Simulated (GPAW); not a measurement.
## 1T-SrI2 monolayer: work function by functional and basis

How far do functional and basis move the work function of 1T-SrI2 monolayer? Where a layer proves gapped, the work function hangs on where the smearing puts the Fermi level, and the band edges take its place.

Program: GPAW 26.7.0. Level of theory: GPAW, PAW setups; layer in a repeated cell with vacuum, relaxation of atoms and in-plane cell, in the first sound run; inputs show where later runs differ. Results are calculated unless marked as measured.

**1. The starting structure**

The cell holds 3 atoms: 2 I and 1 Sr. Cell: a = 4.522 Å, b = 4.522 Å, c = 17.912 Å, α = 90.0°, β = 90.0°, γ = 120.0°. Vacuum lies along c.

**2. Relaxing the atoms**

Forces are removed first; all later runs use this geometry.

Input file run.py:

```python
import json
import numpy as np
from ase import Atoms
from ase.filters import FrechetCellFilter
from ase.optimize import BFGS
from gpaw import GPAW, PW

slab = Atoms(
    ['I', 'Sr', 'I'],
    positions=[
        [2.26118, 1.30549, 7.00000],
        [0.00000, 0.00000, 8.95618],
        [-0.00000, 2.61099, 10.91236]],
    cell=[[4.52236, 0.0, 0.0], [-2.26118, 3.91648, 0.0], [0.0, 0.0, 17.9124]],
    pbc=[True, True, True])

slab.calc = GPAW(mode=PW(600), xc='PBE', kpts={'size': (9, 9, 1), 'gamma': True},
                 occupations={'name': 'fermi-dirac', 'width': 0.05}, nbands='160%',
                 convergence={'density': 1e-05}, maxiter=200,
                 symmetry={'tolerance': 1e-3}, txt='slab.txt')
result = {}
# The in-plane cell is free; stress needs a cell that repeats along all three vectors
path = []
opt = BFGS(FrechetCellFilter(slab, mask=[1, 1, 0, 0, 0, 1]), maxstep=0.2)
opt.attach(lambda: path.append((slab.get_potential_energy(), slab.positions.tolist(), slab.get_forces().tolist())))
result['relaxed'] = bool(opt.run(fmax=0.02, steps=45))
result['path'] = path
result['cell'] = slab.cell.tolist()
print('in-plane lattice', slab.cell.cellpar().round(4)[[0, 1, 5]])
energy = slab.get_potential_energy()
fermi = slab.calc.get_fermi_level()
v = slab.calc.get_electrostatic_potential().mean((0, 1)) - fermi
n = slab.calc.get_pseudo_density().mean((0, 1))
L = slab.cell[2, 2]
z = np.arange(len(v)) * L / len(v)
low, high = slab.positions[:, 2].min(), slab.positions[:, 2].max()
below, above = np.interp([low - 4.8, high + 4.8], z, v)
slopes = [np.interp(x, z, np.gradient(v, z)) for x in (low - 4.8, high + 4.8)]
eps = np.array([[slab.calc.get_eigenvalues(k, s) for k in range(len(slab.calc.get_ibz_k_points()))]
                for s in range(slab.calc.get_number_of_spins())]) - fermi
top, bottom = eps[eps < 0].max(), eps[eps > 0].min()
dipole = slab.get_dipole_moment()[2]
print(f'energy {energy:.4f} eV, Fermi level {fermi:.4f} eV, dipole {dipole:.5f} e A')
print(f'potential 4.8 A off the faces, from the Fermi level: lower {below:.4f} eV, upper {above:.4f} eV')
print(f'slope of the potential there: lower {slopes[0]:.5f}, upper {slopes[1]:.5f} eV/A')
print(f'nearest levels on the mesh: {top:.4f} and {bottom:.4f} eV')
print('magnetic moment', round(slab.get_magnetic_moment(), 3))
result.update(energy=energy, fermi=fermi, dipole=dipole, below=below, above=above, slopes=slopes, edges=[top, bottom],
              z=z.tolist(), v=v.tolist(), n=n.tolist(), positions=slab.positions.tolist(),
              forces=slab.get_forces(apply_constraint=False).tolist(), moments=slab.get_magnetic_moments().tolist())
json.dump(result, open('result.json', 'w'))
```

Started as:

```bash
$ OMP_NUM_THREADS=1 OPENBLAS_NUM_THREADS=1 python run.py
```

The log of the run:

```text
Step          Energy          fmax
BFGS:    0       -9.758764        0.528460
BFGS:    1       -9.766515        0.491782
BFGS:    2       -9.821379        0.244580
BFGS:    3       -9.823919        0.257789
BFGS:    4       -9.831367        0.264570
BFGS:    5       -9.841782        0.232668
BFGS:    6       -9.855070        0.145936
BFGS:    7       -9.861773        0.065128
BFGS:    8       -9.862602        0.011749
in-plane lattice [  4.8458   4.8458 120.    ]
energy -9.8626 eV, Fermi level -1.7725 eV, dipole -0.00039 e A
potential 4.8 A off the faces, from the Fermi level: lower 4.8215 eV, upper 4.8227 eV
slope of the potential there: lower -0.00038, upper -0.00016 eV/A
nearest levels on the mesh: -2.0919 and 2.3007 eV
magnetic moment 0.0
```

The job ended after 3.7 min (1 thread of AMD EPYC 9R14 (Zen 4), shared host; peak memory 0.44 GiB).

This step gave:

```
dipole along the normal                    : -3.90e-4 e·Å
levels nearest the Fermi level on the mesh : -2.092, 2.301 eV from the Fermi level
```

Table of electrostatic potential energy of an electron (without an applied field's), less the Fermi level, planar mean by z:

```csv
z (Å),"electrostatic potential energy of an electron (without an applied field's), less the Fermi level, planar mean (eV)"
0,4.82
1,4.82
2,4.82
3,4.82
4,4.82
5,4.75
6,3.52
7,-8.83
8,-2.05
9,-8.66
10,-2.40
11,-7.49
12,3.82
13,4.77
14,4.82
15,4.82
16,4.82
17,4.82
```

Pseudo valence density, planar mean against z:

```
z (Å)  pseudo valence density, planar mean (e/Å³)
 0.00                                           0
 0.51                                           0
 1.02                                           0
 1.36                                           0
 1.88                                           0
 2.39                                      1.4e-6
 2.90                                      6.0e-6
 3.41                                      2.9e-5
 3.75                                      8.0e-5
 4.26                                      3.7e-4
 4.78                                     0.00168
 5.29                                     0.00769
 5.80                                      0.0339
 6.31                                       0.123
 6.65                                       0.193
 7.16                                      0.0980
 7.68                                       0.218
 8.19                                       0.195
 8.70                                       0.335
 9.04                                       0.386
 9.55                                       0.221
10.07                                       0.208
10.58                                       0.133
11.09                                       0.178
11.43                                       0.166
11.94                                      0.0539
12.45                                      0.0127
12.97                                     0.00279
13.48                                      6.1e-4
13.99                                      1.3e-4
14.33                                      4.7e-5
14.84                                      1.1e-5
15.35                                      2.1e-6
15.87                                      5.2e-7
16.38                                           0
16.72                                           0
17.23                                           0
17.74                                           0
```

The relaxation lowered the energy of the cell by 0.104 eV (energies extrapolated to zero smearing; the optimiser's log prints free energies). The largest force left on a free atom is 5.5e-4 eV/Å.

**3. Plane waves, PBE**

The work function is the vacuum plateau of the electrostatic potential less the Fermi level; a dipole layer lets the two faces have plateaus of their own.

This step: GPAW, PAW setups; slab in vacuum (GPAW 26.7.0).

The cell differs from the one that the last finished run ended in (c 17.912 → 17.579 Å).

run.py: that of step 2 with these lines changed.

```diff
@@ -3,4 +3,2 @@
 from ase import Atoms
-from ase.filters import FrechetCellFilter
-from ase.optimize import BFGS
 from gpaw import GPAW, PW
@@ -10,21 +8,14 @@
     positions=[
-        [2.26118, 1.30549, 7.00000],
-        [0.00000, 0.00000, 8.95618],
-        [-0.00000, 2.61099, 10.91236]],
-    cell=[[4.52236, 0.0, 0.0], [-2.26118, 3.91648, 0.0], [0.0, 0.0, 17.9124]],
-    pbc=[True, True, True])
+        [2.42292, 1.39887, 7.00000],
+        [-0.00000, 0.00000, 8.78937],
+        [-0.00000, 2.79775, 10.57873]],
+    cell=[[4.84584, 0.0, 0.0], [-2.42292, 4.19663, 0.0], [0.0, 0.0, 17.5787]],
+    pbc=[True, True, False])
 
-slab.calc = GPAW(mode=PW(600), xc='PBE', kpts={'size': (9, 9, 1), 'gamma': True},
+slab.calc = GPAW(mode=PW(400), xc='PBE', kpts={'size': (9, 9, 1), 'gamma': True},
                  occupations={'name': 'fermi-dirac', 'width': 0.05}, nbands='160%',
                  convergence={'density': 1e-05}, maxiter=200,
+                 poissonsolver={'dipolelayer': 'xy'},
                  symmetry={'tolerance': 1e-3}, txt='slab.txt')
 result = {}
-# The in-plane cell is free; stress needs a cell that repeats along all three vectors
-path = []
-opt = BFGS(FrechetCellFilter(slab, mask=[1, 1, 0, 0, 0, 1]), maxstep=0.2)
-opt.attach(lambda: path.append((slab.get_potential_energy(), slab.positions.tolist(), slab.get_forces().tolist())))
-result['relaxed'] = bool(opt.run(fmax=0.02, steps=45))
-result['path'] = path
-result['cell'] = slab.cell.tolist()
-print('in-plane lattice', slab.cell.cellpar().round(4)[[0, 1, 5]])
 energy = slab.get_potential_energy()
```

The log of the run:

```text
energy -9.8444 eV, Fermi level -1.3763 eV, dipole 0.00061 e A
potential 4.8 A off the faces, from the Fermi level: lower 4.4857 eV, upper 4.4817 eV
slope of the potential there: lower -0.00010, upper 0.00010 eV/A
nearest levels on the mesh: -2.4302 and 1.9618 eV
magnetic moment 0.0
```

Wall time 16 s (1 thread); peak memory 0.23 GiB.

Numbers from this step:

- dipole along the normal: 6.06e-4 e·Å
- levels nearest the Fermi level on the mesh: -2.430, 1.962 eV from the Fermi level
- upper work function: 4.482 eV
- lower work function: 4.486 eV
- upper ionisation energy: 6.912 eV

The electrostatic potential energy of an electron (without an applied field's), less the Fermi level, planar mean by z:

```
z (Å)  electrostatic potential energy of an electron (without an applied field's), less the Fermi level, planar mean (eV)
  0.0                                                                                                                4.48
  0.5                                                                                                                4.49
  1.0                                                                                                                4.49
  1.5                                                                                                                4.49
  2.0                                                                                                                4.49
  2.5                                                                                                                4.49
  3.0                                                                                                                4.49
  3.5                                                                                                                4.48
  4.0                                                                                                                4.48
  4.5                                                                                                                4.46
  5.0                                                                                                                4.38
  5.5                                                                                                                4.00
  6.0                                                                                                                2.38
  6.5                                                                                                               -3.32
  7.0                                                                                                               -10.4
  7.5                                                                                                               -5.11
  8.0                                                                                                               -2.45
  8.5                                                                                                               -7.08
  9.0                                                                                                               -7.96
  9.5                                                                                                               -2.78
 10.0                                                                                                               -4.16
 10.5                                                                                                               -10.3
 11.0                                                                                                               -4.76
 11.5                                                                                                                1.87
 12.0                                                                                                                3.86
 12.5                                                                                                                4.34
 13.0                                                                                                                4.45
 13.5                                                                                                                4.47
 14.0                                                                                                                4.48
 14.5                                                                                                                4.48
 15.0                                                                                                                4.48
 15.5                                                                                                                4.48
 16.0                                                                                                                4.48
 16.5                                                                                                                4.48
 17.0                                                                                                                4.48
```

Table of pseudo valence density, planar mean by z:

```csv
z (Å),"pseudo valence density, planar mean (e/Å³)"
0.00,-5.4e-7
0.63,5.6e-7
1.26,-4.5e-7
1.88,1.0e-6
2.30,2.2e-6
2.93,1.1e-5
3.56,7.3e-5
4.19,4.8e-4
4.81,0.00308
5.44,0.0196
6.07,0.104
6.49,0.193
7.12,0.116
7.74,0.201
8.37,0.274
9.00,0.352
9.63,0.191
10.25,0.187
10.88,0.167
11.30,0.157
11.93,0.0355
12.56,0.00573
13.18,8.9e-4
13.81,1.4e-4
14.44,2.1e-5
15.07,2.7e-6
15.49,4.0e-7
16.11,6.7e-7
16.74,-5.2e-7
17.37,5.6e-7
```

The layer is gapped, so the Fermi level lies somewhere inside the gap, set by smearing and numerics, and these work functions are no property of the material; the band edges below the vacuum level are. The potential is flat to 1.0e-4 eV/Å where it is read, so the vacuum is wide enough.

**4. Self-consistent run: xc = "revPBE"**

The same geometry under revPBE, to see how far the functional moves the levels against the vacuum.

run.py: that of step 3 with these lines changed.

```diff
@@ -14,3 +14,3 @@
 
-slab.calc = GPAW(mode=PW(400), xc='PBE', kpts={'size': (9, 9, 1), 'gamma': True},
+slab.calc = GPAW(mode=PW(400), xc='revPBE', kpts={'size': (9, 9, 1), 'gamma': True},
                  occupations={'name': 'fermi-dirac', 'width': 0.05}, nbands='160%',
```

The log of the run:

```text
energy -9.3214 eV, Fermi level -1.2818 eV, dipole 0.00061 e A
potential 4.8 A off the faces, from the Fermi level: lower 4.3940 eV, upper 4.3900 eV
slope of the potential there: lower -0.00011, upper 0.00011 eV/A
nearest levels on the mesh: -2.4561 and 2.0572 eV
magnetic moment 0.0
```

The job ended after 16 s (1 thread; peak memory 0.23 GiB).

Numbers from this step:

* levels nearest the Fermi level on the mesh: -2.456, 2.057 eV from the Fermi level
* upper work function: 4.390 eV
* lower work function: 4.394 eV
* upper ionisation energy: 6.846 eV

Table of electrostatic potential energy of an electron (without an applied field's), less the Fermi level, planar mean by z:

```
z (Å)  electrostatic potential energy of an electron (without an applied field's), less the Fermi level, planar mean (eV)
  0.0                                                                                                                4.39
  0.5                                                                                                                4.39
  1.0                                                                                                                4.39
  1.5                                                                                                                4.39
  2.0                                                                                                                4.39
  2.5                                                                                                                4.39
  3.0                                                                                                                4.39
  3.5                                                                                                                4.39
  4.0                                                                                                                4.39
  4.5                                                                                                                4.37
  5.0                                                                                                                4.28
  5.5                                                                                                                3.91
  6.0                                                                                                                2.30
  6.5                                                                                                               -3.40
  7.0                                                                                                               -10.5
  7.5                                                                                                               -5.21
  8.0                                                                                                               -2.57
  8.5                                                                                                               -7.20
  9.0                                                                                                               -8.09
  9.5                                                                                                               -2.89
 10.0                                                                                                               -4.26
 10.5                                                                                                               -10.4
 11.0                                                                                                               -4.84
 11.5                                                                                                                1.78
 12.0                                                                                                                3.78
 12.5                                                                                                                4.25
 13.0                                                                                                                4.36
 13.5                                                                                                                4.38
 14.0                                                                                                                4.39
 14.5                                                                                                                4.39
 15.0                                                                                                                4.39
 15.5                                                                                                                4.39
 16.0                                                                                                                4.39
 16.5                                                                                                                4.39
 17.0                                                                                                                4.39
```

The pseudo valence density, planar mean oscillates, so the rows of the table below give means over windows of 1.15 Å about each position, cut where the curve ends. Its maxima inside the range that stand out by 2 % of the span (Å: e/Å³): 6.5: 0.193, 7.5: 0.218, 8.8: 0.392, 10.0: 0.218, 11.1: 0.193. Its minima: 6.9: 0.107, 8.0: 0.191, 9.6: 0.191, 10.7: 0.107.

The pseudo valence density, planar mean by z; means over each step:

| z (Å) | pseudo valence density, planar mean (e/Å³) |
| --- | --- |
| 2.88 | 1.7e-5 |
| 4.02 | 4.8e-4 |
| 5.17 | 0.0147 |
| 6.33 | 0.133 |
| 7.47 | 0.176 |
| 8.62 | 0.311 |
| 9.77 | 0.207 |
| 10.92 | 0.148 |
| 12.07 | 0.0348 |
| 13.22 | 0.00132 |
| 14.37 | 4.3e-5 |
| 15.52 | 1.5e-6 |

Force by atom:

```csv
atom,x (eV/Å),y (eV/Å),z (eV/Å),size
I1,0.000,0.000,-0.126,0.126
Sr2,0.000,0.000,0.000,0.000
I3,0.000,0.000,0.126,0.126
```

The highest filled level lies 2.46 eV under the Fermi level, so the ionisation energy from the upper face is 4.390 + 2.46 = 6.846 eV, against 6.912 eV in the base run.

(Continued in part 2 of 3.)

[Logs are printed without paths, hosts, clocks, repeated set-up lines and the standing remarks that a program may print on its own settings, such as how far it seeks lower states.]

[Hosts, paths, dates, database ids (printed as entryN), source tags and the programs' standing remarks are cut or masked in the printed files.]
